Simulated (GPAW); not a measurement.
# Optical response of CdSe (Cadmoselite)

Aim: the dielectric function of CdSe (Cadmoselite), and the optical constants that follow from it. The cell comes from an older database entry, whose edges can differ from later determinations, mostly by under a per cent.

Method: DFT, LDA, plane-wave PAW (GPAW data sets), scalar-relativistic, RPA, optical limit, in GPAW 26.7.0.

The database entry behind the starting cell differs from later determinations by our own check (inner coordinate of an old entry), so it need not match the best structure at ambient conditions.

**1. The structure**

Symmetry: P6_3mc, No. 186, hexagonal system. Conventional cell: a = 4.300 Å, b = 4.300 Å, c = 7.020 Å, α = 90.00°, β = 90.00°, γ = 120.00°. Cd has 4 Se at 2.61 to 2.70 Å nearest. Nearest to Se lie 4 Cd at 2.61 to 2.70 Å. Farther neighbours and most contacts between anions are not listed.

Structure file:

```cif
data_structure
_symmetry_space_group_name_H-M 'P6_3mc'
_symmetry_Int_Tables_number 186
_cell_length_a 4.3000
_cell_length_b 4.3000
_cell_length_c 7.0200
_cell_angle_alpha 90.000
_cell_angle_beta 90.000
_cell_angle_gamma 120.000
_cell_volume 112.41
loop_
_atom_site_label
_atom_site_type_symbol
_atom_site_symmetry_multiplicity
_atom_site_Wyckoff_symbol
_atom_site_fract_x
_atom_site_fract_y
_atom_site_fract_z
_atom_site_occupancy
Cd1 Cd 2 b 0.66667 0.33333 0.50000 1
Se1 Se 2 b 0.66667 0.33333 0.88500 1
```

**2. Ground state**

First the ground state: is it a metal or has it a gap?

This step: DFT, LDA, plane-wave PAW (GPAW data sets), scalar-relativistic, ground state (GPAW 26.7.0).

gs.py reads:

```python
from ase import Atoms
from ase.dft.bandgap import bandgap
from gpaw import GPAW, PW, FermiDirac

atoms = Atoms(['Cd', 'Cd', 'Se', 'Se'],
              cell=[[4.300000000000, 0.000000000000, 0.000000000000],
                    [-2.150000000000, 3.723909236300, 0.000000000000],
                    [0.000000000000, 0.000000000000, 7.020000000000]],
              scaled_positions=[[0.666666666700, 0.333333333300, 0.500000000000],
                                [0.333333333300, 0.666666666700, 0.000000000000],
                                [0.666666666700, 0.333333333300, 0.885000000000],
                                [0.333333333300, 0.666666666700, 0.385000000000]],
              pbc=[True, True, True])
atoms.calc = GPAW(mode=PW(500), xc='LDA', kpts={'size': (6, 6, 3), 'gamma': True},
                  occupations=FermiDirac(0.05), maxiter=150, txt='gs.txt')
print('energy (eV)', atoms.get_potential_energy())
print('Fermi level (eV)', atoms.calc.get_fermi_level())
print('valence electrons', atoms.calc.get_number_of_electrons())
print('gap (eV)', bandgap(atoms.calc, output=None)[0])
print('direct gap (eV)', bandgap(atoms.calc, direct=True, output=None)[0])
atoms.calc.write('gs.gpw')
```

The run is started by

```bash
$ OMP_NUM_THREADS=1 python gs.py
```

Numbers of over 12 decimals in the logs are rounded to 6 here.

Output:

```text
__  _  _
 | _ |_)|_||  |
 |__||  | ||/\| - 26.7.0

Versions:
  Python: 3.12.14
  ASE:    3.29.0
  Numpy:  2.5.5
  Scipy:  1.18.1
  Libxc:  7.0.0

Input parameters:
  mode=PW(ecut=500.0),
  kpts=MonkhorstPack(size=(6, 6, 3), gamma=True),
  maxiter=150,
  occupations=Occupations(name='fermi-dirac', width=0.05, fixmagmom=False),
  xc=XC(name='LDA')

Diagonalizing LCAO Hamiltonian
Converting LCAO to pw mode

            Se

        Se  Cd

        Cd

Atoms  # Å, Bohr magnetons
|   | symbol |         x |        y |        z |    initial magnetic moments |
| 0 |     Cd |  2.150000 | 1.241303 | 3.510000 | ( 0.0000,  0.0000,  0.0000) |
| 1 |     Cd | -0.000000 | 2.482606 | 0.000000 | ( 0.0000,  0.0000,  0.0000) |
| 2 |     Se |  2.150000 | 1.241303 | 6.212700 | ( 0.0000,  0.0000,  0.0000) |
| 3 |     Se | -0.000000 | 2.482606 | 2.702700 | ( 0.0000,  0.0000,  0.0000) |

Unit cell  # Å
| periodic |         x |        y |        z |  lengths |     angles |
|      yes |  4.300000 | 0.000000 | 0.000000 | 4.300000 |  90.000000 |
|      yes | -2.150000 | 3.723909 | 0.000000 | 4.300000 |  90.000000 |
|      yes |  0.000000 | 0.000000 | 7.020000 | 7.020000 | 120.000000 |

Number of symmetries: 6
Symmetry operations  # r_c * U_cc + t_c -> r_c
|   | kind |            matrix            |
| 0 |  σ   |  1, 1, 0,  0,-1, 0,  0, 0, 1 |
| 1 |  E   |  1, 0, 0,  0, 1, 0,  0, 0, 1 |
| 2 |  C3  |  0, 1, 0, -1,-1, 0,  0, 0, 1 |
| 3 |  σ   |  0,-1, 0, -1, 0, 0,  0, 0, 1 |
| 4 |  σ   | -1, 0, 0,  1, 1, 0,  0, 0, 1 |
| 5 |  C3  | -1,-1, 0,  1, 0, 0,  0, 0, 1 |

BZ-sampling:
  Number of BZ points: 108
  Number of IBZ points: 17

  Monkhorst-Pack size: [6, 6, 3]
  Monkhorst-Pack shift: [0.083333, 0.083333, 0.0]

K-points  # in reciprocal-cell coordinates
|     |                                coordinates |     weight |
|   0 | (  0.00000000,   0.00000000,   0.00000000) | 0.00925926 |
|   1 | (  0.00000000,   0.00000000,   0.33333333) | 0.01851852 |
|   2 | (  0.16666667,   0.00000000,  -0.33333333) | 0.05555556 |
|   3 | (  0.16666667,   0.00000000,   0.00000000) | 0.05555556 |
|   4 | (  0.16666667,   0.00000000,   0.33333333) | 0.05555556 |
|   5 | (  0.33333333,  -0.16666667,   0.00000000) | 0.05555556 |
|   6 | (  0.33333333,  -0.16666667,   0.33333333) | 0.11111111 |
|   7 | (  0.33333333,   0.00000000,  -0.33333333) | 0.05555556 |
|   8 | (  0.33333333,   0.00000000,   0.00000000) | 0.05555556 |
|   9 | (  0.33333333,   0.00000000,   0.33333333) | 0.05555556 |
| ... |                                            |            |
|  16 | (  0.50000000,   0.50000000,   0.33333333) | 0.05555556 |

Plane wave coefficients: 2882
Cutoff: 500.0 eV

Spin-components: 1 (collinear spins)
Bands:           26
Projectors:      22
Spin-degeneracy: 2
Datatype:        complex128

Parallelization:
  kpt:    1
  domain: 1
  band:   1

Density:
  Valence electrons: 36.0
  Components: 1
  Grid points: [24 24 40]
  Charge: 0.0  # |e|

Potential:
  Grid points: [24 24 40]

species:
  Cd:
    name:    Cadmium
    id:
    Z:       48.0
    valence: 12
    core:    36
    charge:  0.0  # [|e|]
    compensation charges:
      type: gauss
      rc: 0.38  # [Å]
      lmax: 2
    cutoffs:
      filter: 2.12  # [Å]
      core: 2.62  # [Å]
    projectors
    | kind |    occ | energy [eV] | rcut [Å] |
    |   5s |  2.000 |      -5.950 |    1.191 |
    |   5p |  0.000 |      -1.328 |    1.228 |
    |   4d | 10.000 |     -11.904 |    1.164 |
    |    s |        |      21.261 |    1.191 |
    |    p |        |      25.883 |    1.228 |
    |    d |        |      15.307 |    1.164 |

    Using partial waves for Cd as LCAO basis

  Se:
    name:    Selenium
    id:
    Z:       34.0
    valence: 6
    core:    28
    charge:  0.0  # [|e|]
    compensation charges:
      type: gauss
      rc: 0.27  # [Å]
      lmax: 2
    cutoffs:
      filter: 1.77  # [Å]
      core: 2.67  # [Å]
    projectors
    | kind |    occ | energy [eV] | rcut [Å] |
    |   4s |  2.000 |     -17.472 |    0.847 |
    |   4p |  4.000 |      -6.656 |    1.005 |
    |    s |        |       9.739 |    0.847 |
    |    p |        |      20.555 |    1.005 |
    |    d |        |       0.000 |    0.847 |

    Using partial waves for Se as LCAO basis

Reference energy: -436106.280585  # eV

eigensolver:
  PPCG
  Converge bands: occupied
  niter=2

density mixing:
  MSR1-Mixer
  Pratt-step length: 0.05
  Maximum mixing coefficient: 0.75
  Old densities: 10
  SVD Regularization: 0.005
  Good broyden scale: 1.0
  Trust region scale: 1.0
  Backstep threshold: 4.0
  History deletion threshold: 6.0
  Fourier metric: weight=20.0, sigma=0.015

occupation numbers:
  Fermi-Dirac:
    width: 0.0500  # eV

poisson solver:
  ecut: 4000.0  # eV

xc functional:
  name: None

convergence criteria:
- Maximum [total energy] change in last 3 cyles: 0.0005 eV / valence electron
- Maximum integral of absolute [dens]ity change: 0.0001 electrons / valence electron
- Maximum integral of absolute [eigenst]ate change: 4e-08 eV^2 / valence electron
maximum number of iterations: 150

SCF iterations
|iter     |      energy | eigst |  dens |
|iter:   1||  -14.570424 | -0.53 |       |
|iter:   2||  -14.424798 | -2.49 | -1.20 |
|iter:   3||  -13.888437 | -1.37 | -1.25 |
|iter:   4||  -13.875799 | -3.24 | -1.79 |
|iter:   5||  -13.873282c| -3.61 | -2.26 |
|iter:   6||  -13.873254c| -5.07 | -2.92 |
|iter:   7||  -13.873255c| -6.35 | -3.58 |
|iter:   8||  -13.873256c| -7.21 | -4.61c|
|iter:   9||  -13.873256c| -7.64c| -5.24c|

Converged in 9 steps
SCF loop duration: 21.077 s (2.342 s/step)
Energy contributions relative to reference atoms: (reference = -436106.280585)

Energy contributions:
  Kinetic:          31.587464
  Coulomb:         -28.683417
  Zero:              0.086765
  External:          0.000000
  Xc:              -16.863943
  Entropy:          -0.000250
  Spinorbit:         0.000000
  ----------------------------
  Free energy:     -13.873380
  Extrapolated:    -13.873256

dipole moment: (0.000006, 0.000010, -18.484888)  # |e|*Ang

Fermi level: 3.557
Eigenvalues  # (at kpt = [0.000, 0.000, 0.000])
| band index |      eig [eV] | occ [0-2] |
|          0 |        -9.361 |     2.000 |
|        ... |               |           |
|         10 |        -4.145 |     2.000 |
|         11 |        -3.870 |     2.000 |
|         12 |        -1.019 |     2.000 |
|         13 |         2.581 |     2.000 |
|         14 |         2.581 |     2.000 |
|         15 |         3.302 |     1.988 |
|         16 |         3.318 |     1.983 |
|         17 |         3.318 |     1.983 |
|         18 |         3.741 |     0.049 |
|         19 |         5.208 |     0.000 |
|         20 |         9.039 |     0.000 |
|         21 |         9.039 |     0.000 |
|         22 |         9.291 |     0.000 |
|         23 |        10.177 |     0.000 |
|         24 |        10.177 |     0.000 |
|         25 |        10.779 |     0.000 |

Gap: 0.423 eV
Transition (v -> c):
  (s=0, k=0, n=17, [0.00, 0.00, 0.00]) -> (s=0, k=0, n=18, [0.00, 0.00, 0.00])
No difference between direct/indirect transitions

--- standard output ---
energy (eV) -13.873256
Fermi level (eV) 3.556990
valence electrons 36.0
gap (eV) 0.422823
direct gap (eV) 0.422823
```

Wall time 23 s (1 thread of Arm Neoverse V1, shared host); peak memory 0.18 GiB.

This step gave:

| Item | Value |
| --- | --- |
| energy | -13.87 eV |
| Fermi energy | 3.557 eV |
| gap on the k-mesh | 0.4228 eV |
| direct gap on the mesh | 0.4228 eV |
| electrons | 36 |

There is a gap, 0.42 eV on this mesh (points off the mesh can give less), so no carriers' term is needed.

**3. Bands for the response**

At the fixed density, many empty bands are solved on the mesh of the response, since the spectrum sums over them.

This step: DFT, LDA, plane-wave PAW (GPAW data sets), scalar-relativistic, bands at fixed density (GPAW 26.7.0).

nscf.py reads:

```python
from ase.dft.bandgap import bandgap
from gpaw import GPAW, FermiDirac

calc = GPAW('gs.gpw').fixed_density(kpts={'size': (9, 9, 5), 'gamma': True}, nbands=74, convergence={'bands': 68},
                                    occupations=FermiDirac(0.001), txt='nscf.txt')
print('gap (eV)', bandgap(calc, output=None)[0])
print('direct gap (eV)', bandgap(calc, direct=True, output=None)[0])
print('top band over the Fermi level (eV)', min(calc.get_eigenvalues(kpt=k)[67] for k in range(len(calc.get_ibz_k_points()))) - calc.get_fermi_level())
calc.write('full.gpw', mode='all')
```

The run is started by

```bash
$ OMP_NUM_THREADS=1 python nscf.py
```

Output:

```text
Diagonalizing LCAO Hamiltonian
Converting LCAO to pw mode
convergence criteria:
- Maximum integral of absolute [eigenst]ate change: 4e-08 eV^2 / valence electron
maximum number of iterations: 150

SCF iterations
|iter     |      energy | eigst |  dens |
|iter:   1||             | +3.59 |       |
|iter:   2||             | +2.34 |       |
|iter:   3||             | +1.34 |       |
|iter:   4||             | +0.45 |       |
|iter:   5||             | -0.17 |       |
|iter:   6||             | -0.65 |       |
|iter:   7||             | -1.09 |       |
|iter:   8||             | -1.45 |       |
|iter:   9||             | -1.84 |       |
|iter:  10||             | -2.20 |       |
|iter:  11||             | -2.57 |       |
|iter:  12||             | -2.94 |       |
|iter:  13||             | -3.32 |       |
|iter:  14||             | -3.71 |       |
|iter:  15||             | -4.09 |       |
|iter:  16||             | -4.48 |       |
|iter:  17||             | -4.86 |       |
|iter:  18||             | -5.22 |       |
|iter:  19||             | -5.58 |       |
|iter:  20||             | -5.91 |       |
|iter:  21||             | -6.25 |       |
|iter:  22||             | -6.57 |       |
|iter:  23||             | -6.86 |       |
|iter:  24||             | -7.16 |       |
|iter:  25||             | -7.44c|       |
SCF steps: 25
  __  _  _
 | _ |_)|_||  |
 |__||  | ||/\| - 26.7.0

Versions:
  Python: 3.12.14
  ASE:    3.29.0
  Numpy:  2.5.5
  Scipy:  1.18.1
  Libxc:  7.0.0

Input parameters:
  mode=PW(ecut=500.0),
  convergence={'bands': 68},
  gpts=array([24, 24, 40]),
  kpts=MonkhorstPack(size=(9, 9, 5), gamma=True),
  maxiter=150,
  nbands=74,
  occupations=Occupations(name='fermi-dirac', width=0.001, fixmagmom=False),
  parallel={},
  xc=XC(name='LDA')

--- standard output ---
gap (eV) 0.422823
direct gap (eV) 0.422823
top band over the Fermi level (eV) 28.787055
```

Elapsed: 7.9 min, on 1 thread; peak memory 0.38 GiB.

[end of part 1 of 2]

[Machine, clock and banner lines and Python warnings are left out of the logs.]

[Logs are printed without paths, hosts, clocks, repeated set-up lines and the standing remarks that a program may print on its own settings, such as how far it seeks lower states.]

[Hosts, paths, dates, database ids (printed as entryN), source tags and the programs' standing remarks are cut or masked in the printed files.]
